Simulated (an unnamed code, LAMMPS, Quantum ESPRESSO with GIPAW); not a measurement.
# B14MgO22: from melt to NMR spectrum

Aim: build a small model, relax it by DFT, and compute the NMR parameters of every atom, sorted by its surroundings. The system is a borate glass of 37 atoms, B14MgO22.

## (1) A classical quench

A disordered network takes many picoseconds of dynamics to form, which is cheap only with a classical potential.

7 B2O3 and 1 MgO are placed at random in a cube, melted at 3000 K and cooled at 20 K/ps under a pair potential with partial charges, then annealed from 600 K and put through a short minimisation. The parameters are a working set for making starting structures, not a validated force field for this composition.

glass.data

```
glass

37 atoms
3 atom types

0 7.5886 xlo xhi
0 7.5886 ylo yhi
0 7.5886 zlo zhi

Masses

1 10.810 # B
2 24.305 # Mg
3 15.999 # O

Atoms # charge

1 1 1.4175 7.0970 3.6646 4.9110
2 1 1.4175 6.0487 7.0524 3.2553
3 1 1.4175 1.7883 2.6785 5.6311
4 1 1.4175 0.7264 6.2067 0.3953
5 1 1.4175 5.7433 2.8749 0.8885
6 1 1.4175 2.9950 5.1257 1.5117
7 1 1.4175 6.6827 0.4481 5.2294
8 1 1.4175 5.1935 1.8468 2.3437
9 1 1.4175 2.7991 6.3336 6.8851
10 1 1.4175 3.7966 7.2015 2.8100
11 1 1.4175 0.3272 0.5183 1.4207
12 1 1.4175 1.7240 7.4097 2.2326
13 1 1.4175 7.2924 2.3914 3.3057
14 1 1.4175 3.4689 1.4626 5.0758
15 2 0.9450 5.3076 6.2229 7.3625
16 3 -0.9450 1.0421 3.6615 2.1605
17 3 -0.9450 2.8085 4.5786 3.6840
18 3 -0.9450 3.8365 7.1971 4.6503
19 3 -0.9450 0.7741 5.7674 5.5094
20 3 -0.9450 2.9714 0.2874 0.4762
21 3 -0.9450 2.0229 1.5444 2.5796
22 3 -0.9450 0.7348 0.6359 3.5246
23 3 -0.9450 5.0364 3.5376 6.6631
24 3 -0.9450 0.7691 5.4714 2.5619
[... 10 lines left out ...]
35 3 -0.9450 4.8247 5.9536 1.9862
36 3 -0.9450 3.2794 3.7153 6.0661
37 3 -0.9450 5.1424 5.7297 5.4228
```

in.glass

```
units metal
atom_style charge
boundary p p p
read_data glass.data
pair_style hybrid/overlay coul/dsf 0.25 8.0 buck 7.0 pedone 4.0
pair_coeff * * coul/dsf
pair_coeff 1 1 buck 484.4 0.35 0.0 # B-B
pair_coeff 1 1 pedone 0.0 1.0 1.0 20.0 # short-range wall
pair_coeff 1 2 pedone 0.0 1.0 1.0 20.0 # short-range wall
pair_coeff 1 3 buck 206941.81 0.124 35.0018 # B-O
pair_coeff 1 3 pedone 0.0 1.0 1.0 0.3 # short-range wall
pair_coeff 2 2 pedone 0.0 1.0 1.0 20.0 # short-range wall
pair_coeff 2 3 buck 32652.64 0.178 27.281 # Mg-O
pair_coeff 2 3 pedone 0.0 1.0 1.0 0.3 # short-range wall
pair_coeff 3 3 buck 9022.79 0.265 85.0921 # O-O
pair_coeff 3 3 pedone 0.0 1.0 1.0 30.0 # short-range wall
neigh_modify every 1 delay 0 check yes one 4000
minimize 1e-6 1e-6 300 3000
reset_timestep 0
timestep 0.001
velocity all create 3000 6496 mom yes rot yes
thermo_style custom step temp pe press vol density
thermo 5000
fix 1 all nvt temp 3000 3000 0.1
run 20000
unfix 1
timestep 0.002
thermo 5625
dump 1 all custom 13500 quench.dump id type xs ys zs
dump_modify 1 sort id
fix 2 all nvt temp 3000 300 0.1
run 67500
unfix 2
undump 1
thermo 2500
fix 3 all nvt temp 600 300 0.1
run 15000
unfix 3

minimize 1e-10 1e-8 2000 20000
write_dump all custom final.dump id type xs ys zs modify sort id
```

Started as:

```console
lmp -in in.glass -log none -nocite
```

Numbers of over 12 decimals in the logs are rounded to 6 here.

What it wrote:

```text
LAMMPS
  orthogonal box = (0 0 0) to (7.5886 7.5886 7.5886)
  37 atoms
   Step          Temp          E_pair         E_mol          TotEng         Press
         0   0             -70.940194      0             -70.940194      735593.41
       275   0             -422.90355      0             -422.90355      4651.4201
275 steps with 37 atoms
Minimization stats:
  Stopping criterion = energy tolerance
  Energy initial, next-to-last, final =
     -70.940194  -422.903255507707  -422.903545683066
   Step          Temp          PotEng         Press          Volume        Density
         0   3000          -422.90355      38772.48       437.00357      2.0048773
      5000   2585.4357     -413.91261     -49672.852      437.00357      2.0048773
     10000   2973.3804     -411.80104      26442.215      437.00357      2.0048773
     15000   3629.5711     -405.58981      13732.458      437.00357      2.0048773
     20000   2629.0787     -410.16337      64659.998      437.00357      2.0048773
20000 steps with 37 atoms
   Step          Temp          PotEng         Press          Volume        Density
     20000   2629.0787     -410.16337      64659.998      437.00357      2.0048773
     22500   3143.9338     -409.24985      77418.562      437.00357      2.0048773
     28125   2560.866      -409.24134     -14266.872      437.00357      2.0048773
     33750   2344.0865     -414.19623     -69552.809      437.00357      2.0048773
     39375   2043.6102     -414.35746      42025.873      437.00357      2.0048773
     45000   2467.3464     -416.54118     -49671.953      437.00357      2.0048773
     50625   1607.9611     -417.16659      7141.6752      437.00357      2.0048773
     56250   1649.8643     -417.4918      -54074.544      437.00357      2.0048773
     61875   1247.6092     -420.18426     -3586.6767      437.00357      2.0048773
     67500   963.09593     -421.84181      14273.248      437.00357      2.0048773
     73125   850.39225     -421.96421      21255.879      437.00357      2.0048773
     78750   712.45518     -423.88016     -20425.63       437.00357      2.0048773
     84375   409.29848     -424.56372     -6137.2314      437.00357      2.0048773
     87500   337.70827     -424.93624     -64.656296      437.00357      2.0048773
67500 steps with 37 atoms
   Step          Temp          PotEng         Press          Volume        Density
     87500   337.70827     -424.93624     -64.656296      437.00357      2.0048773
     90000   625.61895     -424.04924     -8709.0835      437.00357      2.0048773
     92500   528.51258     -424.3475      -23229.038      437.00357      2.0048773
     95000   458.02555     -424.21409     -54472.208      437.00357      2.0048773
     97500   473.43787     -424.55133      26742.694      437.00357      2.0048773
    100000   288.77818     -425.41854      7728.5113      437.00357      2.0048773
    102500   301.09142     -425.23983      964.73146      437.00357      2.0048773
15000 steps with 37 atoms
   Step          Temp          PotEng         Press          Volume        Density
    102500   301.09142     -425.23983      964.73146      437.00357      2.0048773
    102538   301.09142     -426.78867     -8108.8812      437.00357      2.0048773
38 steps with 37 atoms
Minimization stats:
  Stopping criterion = linesearch alpha is zero
  Energy initial, next-to-last, final =
     -425.239833181739    -426.7886661131    -426.7886661131
```

## (2) Relaxing the model

NMR parameters follow bond lengths and angles closely, so the start is relaxed by DFT first. Cell and atoms are free.

This step: DFT, PBE, plane waves, PAW, scalar-relativistic, relaxation; PAW set soft_1 (unnamed code).

input.yaml

```yaml
crystal:
  lattice:
    - [7.5886, 0.0, 0.0]
    - [0.0, 7.5886, 0.0]
    - [0.0, 0.0, 7.5886]
  atoms:
    - { symbol: B, position: [0.659869, 0.797566, 0.997925] }
    - { symbol: B, position: [0.76912, 0.237586, 0.199861] }
    - { symbol: B, position: [0.018811, 0.324526, 0.632051] }
    - { symbol: B, position: [0.172288, 0.882766, 0.768934] }
    - { symbol: B, position: [0.444715, 0.067965, 0.233345] }
    - { symbol: B, position: [0.455406, 0.730634, 0.377154] }
    - { symbol: B, position: [0.035753, 0.787244, 0.450827] }
    - { symbol: B, position: [0.676512, 0.317528, 0.717415] }
    - { symbol: B, position: [0.006631, 0.723283, 0.030469] }
    - { symbol: B, position: [0.163145, 0.42551, 0.950529] }
    - { symbol: B, position: [0.505884, 0.019902, 0.757647] }
    - { symbol: B, position: [0.091549, 0.076945, 0.232366] }
    - { symbol: B, position: [0.769645, 0.562381, 0.367182] }
    - { symbol: B, position: [0.507775, 0.493751, 0.979007] }
    - { symbol: Mg, position: [0.128944, 0.465499, 0.299472] }
    - { symbol: O, position: [0.12088, 0.835772, 0.939551] }
    - { symbol: O, position: [0.93902, 0.166315, 0.171497] }
    - { symbol: O, position: [0.331832, 0.966567, 0.738005] }
    - { symbol: O, position: [0.060067, 0.546227, 0.047331] }
    - { symbol: O, position: [0.83235, 0.773914, 0.055266] }
    - { symbol: O, position: [0.060753, 0.91993, 0.325302] }
    - { symbol: O, position: [0.630402, 0.418477, 0.864186] }
    - { symbol: O, position: [0.101281, 0.35196, 0.794701] }
    - { symbol: O, position: [0.612599, 0.924755, 0.874423] }
    - { symbol: O, position: [0.613233, 0.643856, 0.419972] }
    - { symbol: O, position: [0.07014, 0.822931, 0.628383] }
    - { symbol: O, position: [0.573426, 0.170599, 0.677832] }
    - { symbol: O, position: [0.269629, 0.118988, 0.194363] }
    - { symbol: O, position: [0.463933, 0.906795, 0.322395] }
    - { symbol: O, position: [0.538638, 0.664658, 0.039875] }
    - { symbol: O, position: [0.604067, 0.152518, 0.186468] }
    - { symbol: O, position: [0.834906, 0.345944, 0.629501] }
    - { symbol: O, position: [0.340795, 0.420344, 0.995519] }
    - { symbol: O, position: [0.933315, 0.639416, 0.405039] }
    - { symbol: O, position: [0.76407, 0.412049, 0.261297] }
    - { symbol: O, position: [0.294813, 0.64443, 0.386921] }
    - { symbol: O, position: [0.106793, 0.281881, 0.479072] }
  symmetry: { detect: false }
kpoints:
  mp_grid: { grid: [2, 2, 2] }
scf:
  occupations: { method: fermi_dirac, width: 0.05 }
hamiltonian:
  xc: pbe
  pseudopotentials: { kind: paw, paw: { folder: soft_1 } }
output:
  forces: true
  stress: true
relax:
  f_tol: 0.04
  max_steps: 100
  escape_saddle: false
  cell: { stress_tol: 0.4, fix: [] }
```

Started as:

```console
dft run input.yaml --threads 8 --pin off --max-ram 14336MiB --backend cpu --events-out ev --progress --plain --runs-dir out
```

What it wrote:

```text
Engine: dft, aarch64-unknown-linux-gnu
Pseudopotentials: kind: paw
Pseudopotential: B, paw, valence charge 3, recommended cutoff 420 eV (normal), soft_1/B.paw
Pseudopotential: Mg, paw, valence charge 10, recommended cutoff 420 eV (normal), soft_1/Mg.paw
Pseudopotential: O, paw, valence charge 6, recommended cutoff 420 eV (normal), soft_1/O.paw
Functional definition: PBE
  parameter kappa = 0.804
  parameter beta = 0.066725
  exchange = pbe_x(kappa = kappa, mu = beta*pi^2/3)
  correlation = pbe_c(beta = beta)
Crystal: 37 atoms, lattice volume = 437.004 Å³
Basis set: ecut = 420 eV, 8409 PW (Γ), exchange–correlation on 108×108×108 points (8 copies of the dense FFT grid, shifted against one another)
Bands: 129, of which v1, the nominal top of the filled ones, is band 92 counted from 1 (91 counted from 0)
Symmetry: 1 space group operations
k-points: 8
Non-local potential: B, projectors of the file, l = 0: 2, l = 1: 2, l = 2: 1
Non-local potential: Mg, projectors of the file, l = 0: 3, l = 1: 2, l = 2: 1
Non-local potential: O, projectors of the file, l = 0: 2, l = 1: 2, l = 2: 1
PAW form: soft (Blöchl's): semilocal exchange-correlation on the pseudo side does not see the compensation charge
PAW one-centre angular grid: B, 110 points (default); XC on 64 Gauss nodes
PAW one-centre angular grid: Mg, 110 points (default); XC on 64 Gauss nodes
PAW one-centre angular grid: O, 110 points (default); XC on 64 Gauss nodes
Initial density: superposition of atomic densities (chi_scale 0.1, normalization cell, long waves kept (reshape's long-wave potential 0.38 eV rms))
Initial wavefunctions: pseudopotential atomic-orbital guess
Functional: x = pbe(κ = 0.804, μ = 0.219515), c = pbe(β = 0.066725)
SCF iter   1: F=—  HF=-16632.683186 eV  |F-HF|=—  |Δ(HF+E_count)|=         —  Δρ=1.15e-1  dr2=5.28e1  ethr=3.10e-3  ⟨swp⟩=5.0  Hψ=4127  notcnv=0  defer=172
preconditioner: auto → Resta (q_TF=auto, 2.362 Å⁻¹)  ε∞=2.8  [insulator: Δε(μ)=5.465 eV  Ē_g=17.508 eV  σ=0.050 eV  W_gap=1.00  n_scr=92 (ndim 8)  ℏωp=23.6 eV  f_vac=0.105  D(μ)=0.00/eV (n_scr^D=0)  ε∞_Penn≈2.8]
SCF iter   2: F=—  HF=-16618.741121 eV  |F-HF|=—  |Δ(HF+E_count)|=    1.39e1  Δρ=4.30e-2  dr2=5.32e0  ethr=3.10e-3  ⟨swp⟩=3.0  Hψ=2042  notcnv=0  defer=235
SCF iter   3: F=—  HF=-16617.743539 eV  |F-HF|=—  |Δ(HF+E_count)|=   9.98e-1  Δρ=1.92e-2  dr2=1.60e0  ethr=2.89e-3  ⟨swp⟩=2.4  Hψ=1298  notcnv=0  defer=237
SCF iter   4: F=—  HF=-16617.465541 eV  |F-HF|=—  |Δ(HF+E_count)|=   2.78e-1  Δρ=4.89e-3  dr2=8.08e-2  ethr=8.69e-4  ⟨swp⟩=3.8  Hψ=1544  notcnv=0  defer=240
SCF iter   5: F=—  HF=-16617.470335 eV  |F-HF|=—  |Δ(HF+E_count)|=   4.79e-3  Δρ=2.18e-3  dr2=1.63e-2  ethr=4.39e-5  ⟨swp⟩=2.0  Hψ=1760  notcnv=0  defer=241
SCF iter   6: F=—  HF=-16617.476143 eV  |F-HF|=—  |Δ(HF+E_count)|=   5.81e-3  Δρ=6.14e-4  dr2=1.65e-3  ethr=8.88e-6  ⟨swp⟩=2.0  Hψ=1359  notcnv=0  defer=241
SCF iter   7: F=—  HF=-16617.477525 eV  |F-HF|=—  |Δ(HF+E_count)|=   1.38e-3  Δρ=3.03e-4  dr2=3.36e-4  ethr=8.99e-7  ⟨swp⟩=2.0  Hψ=1596  notcnv=0  defer=241
SCF iter   8: F=—  HF=-16617.477607 eV  |F-HF|=—  |Δ(HF+E_count)|=   8.18e-5  Δρ=8.33e-5  dr2=2.63e-5  ethr=1.83e-7  ⟨swp⟩=2.0  Hψ=1495  notcnv=0  defer=241
SCF iter   9: F=—  HF=-16617.478122 eV  |F-HF|=—  |Δ(HF+E_count)|=   5.15e-4  Δρ=3.48e-5  dr2=4.49e-6  ethr=1.43e-8  ⟨swp⟩=2.0  Hψ=1345  notcnv=0  defer=241
SCF iter  10: F=—  HF=-16617.478123 eV  |F-HF|=—  |Δ(HF+E_count)|=   1.48e-6  Δρ=1.66e-5  dr2=9.26e-7  ethr=2.44e-9  ⟨swp⟩=2.1  Hψ=1467  notcnv=0  defer=241
SCF iter  11: F=-16617.478124 eV  HF=-16617.478123 eV  |F-HF|=7.02e-8  |Δ(HF+E_count)|=   1.22e-7  Δρ=3.49e-6  dr2=4.71e-8  ethr=5.43e-11  ⟨swp⟩=3.0  Hψ=3935  notcnv=0
SCF 1 converged in 11 iterations: F = -16617.478124 eV  dr2 = 4.71e-8
[... from here on, the SCF cycles and remarks between the steps are left out, and one step in 2 is shown ...]
[...]
Internal energy: -16622.830310 eV  (E = F + TS)
E sigma→0 (E₀):  -16622.830310 eV
Fermi energy:    4.175338 eV
--- Per-component energies (eV) ---
  E_band       = -1487.019181
  E_kinetic    = 4496.110413
  E_local      = -15075.233651  (includes V_loc(G=0)·N_el)
  E_nonlocal   = 1473.083083
  E_hartree    = 5620.745718
  E_xc         = -2042.650206
  E_vxc        = -2558.741080  (∫ρ·V_xc dr)
  E_paw        = -4998.744336  (= ΣΔE_a)
  E_vpaw       = -1063.748274  (= ΣTr[D̂ρ^β])
  E_aug_tail   = 0.017521  (compensation charges beyond the density's cutoff)
  E_ewald      = -6096.158852
  E_smearing   = -0.000000  (= −TS)
  E_closure    = -0.000000  (closes the sum)
  Σ components = -16622.830310   (vs F -16622.830310, Δ=0.00e0)
--- Forces (eV/Å), atoms counted from 1 ---
  atom   1  B     -0.00177678    -0.00522879    -0.00100215
  atom   2  B     -0.00223557    -0.00534400    -0.00382964
  atom   3  B      0.03498231    -0.01186916    -0.00915892
  atom   4  B      0.00452386    -0.00406133    -0.00669416
  atom   5  B     -0.00702586    -0.00372712     0.00849209
  atom   6  B     -0.00271233     0.00250433     0.00071379
  atom   7  B     -0.00436619     0.00008500    -0.00137017
  atom   8  B     -0.01196337     0.00458220    -0.00267348
  atom   9  B     -0.00375444    -0.00150419    -0.00643359
  atom  10  B     -0.02409604    -0.00414663    -0.01309600
  atom  11  B      0.00003457    -0.01655153     0.00014732
  atom  12  B      0.00654376     0.01501552     0.00790233
  atom  13  B     -0.00922921    -0.01009943     0.00088980
  atom  14  B      0.01819369     0.00236910    -0.00631505
[...]
atom  33  O     -0.00153353     0.00531975     0.00305849
  atom  34  O     -0.00022823    -0.00025813     0.00275211
  atom  35  O      0.00023546     0.00833804    -0.00159219
  atom  36  O     -0.00161040    -0.01911317    -0.00801995
  atom  37  O     -0.02520033     0.00074880     0.02381100
  max |Σ_I F_I| component: 3.61e-5 eV/Å
--- Stress (GPa, compression-positive) ---
        0.031167      -0.026442      -0.046907
       -0.026447       0.125411       0.146321
       -0.046904       0.146326       0.248315
  P = ⅓ Tr σ = 0.1350 GPa (1.350 kbar)
--- Relaxed structure (38 steps of the walk, 33 accepted, 2 SCFs on fresh bases) ---
  F+E_penalty+E_count = -16622.83031039 eV   max|allowed force component| = 3.498e-2 eV/Å   (the final SCF, on the basis selected at the relaxed cell)
  cell:  # Å, volume = 434.6537 Å³
    - [6.850242, -0.011779, -0.183502]
    - [-0.011779, 7.823487, 0.462811]
    - [-0.183502, 0.462811, 8.142579]
  atoms:
    - { symbol: B, position: [0.674660, 0.736452, 0.915242] }
    - { symbol: B, position: [0.728645, 0.294262, 0.309680] }
    - { symbol: B, position: [0.049359, 0.327065, 0.699751] }
    - { symbol: B, position: [0.179012, 0.824384, 0.716415] }
    - { symbol: B, position: [0.414591, 0.110870, 0.266352] }
    - { symbol: B, position: [0.413142, 0.800218, 0.311195] }
    - { symbol: B, position: [0.061708, 0.786756, 0.422258] }
    - { symbol: B, position: [0.702925, 0.252764, 0.728009] }
    - { symbol: B, position: [0.037409, 0.671137, -0.017925] }
    - { symbol: B, position: [0.201301, 0.412161, 0.970925] }
    - { symbol: B, position: [0.511782, -0.014698, 0.741639] }
    - { symbol: B, position: [0.059478, 0.125040, 0.318660] }
    - { symbol: B, position: [0.734059, 0.618113, 0.344548] }
    - { symbol: B, position: [0.530424, 0.450067, 0.898814] }
    - { symbol: Mg, position: [0.150483, 0.461579, 0.357351] }
    - { symbol: O, position: [0.137395, 0.785568, 0.880940] }
    - { symbol: O, position: [0.928883, 0.266505, 0.304766] }
    - { symbol: O, position: [0.347388, 0.913117, 0.676512] }
    - { symbol: O, position: [0.148809, 0.534555, 0.075853] }
    - { symbol: O, position: [0.842392, 0.675851, 0.00469268] }
    - { symbol: O, position: [0.013075, 0.959820, 0.342359] }
    - { symbol: O, position: [0.677009, 0.389723, 0.816146] }
    - { symbol: O, position: [0.061372, 0.361217, 0.866966] }
    - { symbol: O, position: [0.654851, 0.903109, 0.848860] }
    - { symbol: O, position: [0.603383, 0.748628, 0.340064] }
    - { symbol: O, position: [0.051478, 0.777038, 0.598428] }
    - { symbol: O, position: [0.544842, 0.153197, 0.689285] }
    - { symbol: O, position: [0.249391, 0.202181, 0.301272] }
    - { symbol: O, position: [0.379735, 0.954165, 0.213620] }
[...]
- { symbol: O, position: [0.389254, 0.347573, 0.973751] }
    - { symbol: O, position: [0.930095, 0.645754, 0.364757] }
    - { symbol: O, position: [0.658831, 0.455014, 0.325116] }
    - { symbol: O, position: [0.257412, 0.712345, 0.377074] }
    - { symbol: O, position: [0.174528, 0.381579, 0.589832] }
[key lines of the parts left out:]
SCF converged after 4 iterations
Free energy (F): -16622.830310 eV
```

It took 2.8 min on 8 threads of Arm Neoverse V1, shared host; peak memory 2.2 GiB; 21 min of CPU time.

Relaxation path (22 of 40):

| step | energy less that of the first step (eV) | largest force component (eV/Å) | pressure (GPa) | volume (Å³) |
| --- | --- | --- | --- | --- |
| 1 | 0.0000 | 3.3934 | -9.08 | 437.00 |
| 3 | -3.0509 | 0.9946 | 1.42 | 432.40 |
| 5 | -3.8253 | 0.8728 | -1.38 | 439.17 |
| 7 | -4.3186 | 0.8436 | 0.33 | 437.43 |
| 8 | -4.5946 | 0.4917 | -0.32 | 438.20 |
| 10 | -4.7693 | 0.6170 | -0.13 | 434.72 |
| 12 | -4.9095 | 0.2305 | 0.11 | 430.61 |
| 14 | -4.9159 | 0.3924 | 0.47 | 423.68 |
| 16 | -4.9733 | 0.1546 | 0.01 | 428.74 |
| 18 | -5.0393 | 0.3379 | -0.17 | 425.90 |
| 20 | -5.1424 | 0.3802 | -0.01 | 423.77 |
| 21 | -5.1011 | 1.2012 | -0.82 | 422.74 |
| 23 | -5.1783 | 0.1948 | -0.05 | 425.11 |
| 25 | -5.1833 | 0.1046 | -0.04 | 425.36 |
| 27 | -5.1867 | 0.0708 | -0.05 | 426.39 |
| 29 | -5.1878 | 0.0439 | 0.02 | 426.73 |
| 31* | -5.2870 | 0.0259 | 0.32 | 426.96 |
| 33 | -5.3084 | 0.1179 | -0.09 | 432.67 |
| 34 | -5.3148 | 0.0987 | 0.00 | 433.83 |
| 36 | -5.3156 | 0.0950 | 0.04 | 434.37 |
| 38 | -5.3174 | 0.0869 | 0.00 | 434.25 |
| 40* | -5.3522 | 0.0350 | 0.13 | 434.65 |

Relaxation steps marked * repeat the geometry before them on a plane-wave basis chosen anew for their cell, so energy and pressure can jump there. Other such steps can lie between the rows shown. Relaxation steps 14, 21, 24, 32, 36 were tried and not accepted.

| cell as run | before | after | change |
| --- | --- | --- | --- |
| a (Å) | 7.589 | 6.853 | -9.7 % |
| b (Å) | 7.589 | 7.837 | +3.3 % |
| c (Å) | 7.589 | 8.158 | +7.5 % |
| α (°) | 90.00 | 83.36 | -7.4 % |
| β (°) | 90.00 | 92.83 | +3.1 % |
| γ (°) | 90.00 | 90.28 | +0.3 % |
| volume (Å³/atom) | 11.81 | 11.75 | -0.5 % |

The atoms that moved most (Å, as changes of fractional coordinates times the final cell):

| atom | dx | dy | dz | length |
| --- | --- | --- | --- | --- |
| O17 | -0.095 | 0.846 | 1.133 | 1.417 |
| O37 | 0.443 | 0.830 | 0.936 | 1.327 |
| O30 | -0.090 | -0.376 | -1.101 | 1.167 |
| O28 | -0.159 | 0.701 | 0.913 | 1.162 |
| B2 | -0.298 | 0.495 | 0.928 | 1.093 |
| O29 | -0.557 | 0.321 | -0.848 | 1.065 |
| O35 | -0.733 | 0.367 | 0.559 | 0.992 |
| O25 | -0.054 | 0.783 | -0.600 | 0.988 |

The relaxed structure:

```xyz
37
Lattice="6.8502 -0.0118 -0.1835 -0.0118 7.8235 0.4628 -0.1835 0.4628 8.1426" Properties=species:S:1:pos:R:3 pbc="T T T"
B     4.4450    6.1773    7.6695
B     4.9311    2.4369    2.5241
B     0.2059    2.8821    5.8401
B     1.0851    6.7790    6.1821
B     2.7899    0.9858    2.1440
B     2.7636    6.3997    2.8285
B     0.3360    6.3499    3.7911
B     4.6786    2.3061    5.9159
B     0.2516    5.2419    0.1578
B     1.1959    3.6715    8.0596
B     3.3699    0.2222    5.9381
B     0.3475    1.1250    2.6417
B     4.9580    4.9866    2.9569
B     3.4633    3.9308    7.4296
Mg    0.9598    3.7748    3.0958
O     0.7703    6.5520    7.5115
O     6.3040    2.2151    2.4345
O     2.2448    7.4528    5.8674
O     0.9992    4.2154    0.8377
O     5.7618    5.2798    0.1964
O     0.0154    7.6674    3.2295
O     4.4833    3.4187    6.7017
O     0.2571    3.2265    7.2153
O     4.3195    7.4506    7.2097
O     4.0621    6.0072    3.0047
O     0.2337    6.3555    5.2229
O     3.6040    1.5111    5.5835
O     1.6507    1.7183    2.5009
O     2.5508    7.5593    2.1113
O     3.5851    4.8357   -0.5680
O     4.0761    1.4032    2.3057
O     5.8965    2.1012    5.3512
O     2.4837    3.1653    8.0183
O     6.2968    5.2099    3.0983
O     4.4481    3.7025    2.7370
O     1.6857    5.7445    3.3528
O     1.0828    3.2562    4.9473
```

(Continued in part 2 of 3.)

[Banner, clock, file and message-heading lines were taken out of the pw.x and gipaw.x logs.]

[Logs are printed without paths, hosts, clocks, repeated set-up lines and the standing remarks that a program may print on its own settings, such as how far it seeks lower states.]

[Hosts, paths, dates, database ids (printed as entryN), source tags and the programs' standing remarks are cut or masked in the printed files.]

[Where a shifted k mesh is named, it is that of the shielding runs; field gradients and relaxations by the unnamed code can have run on the unshifted mesh.]

[This study's Quantum ESPRESSO runs used a patched development version (8.0dev).]
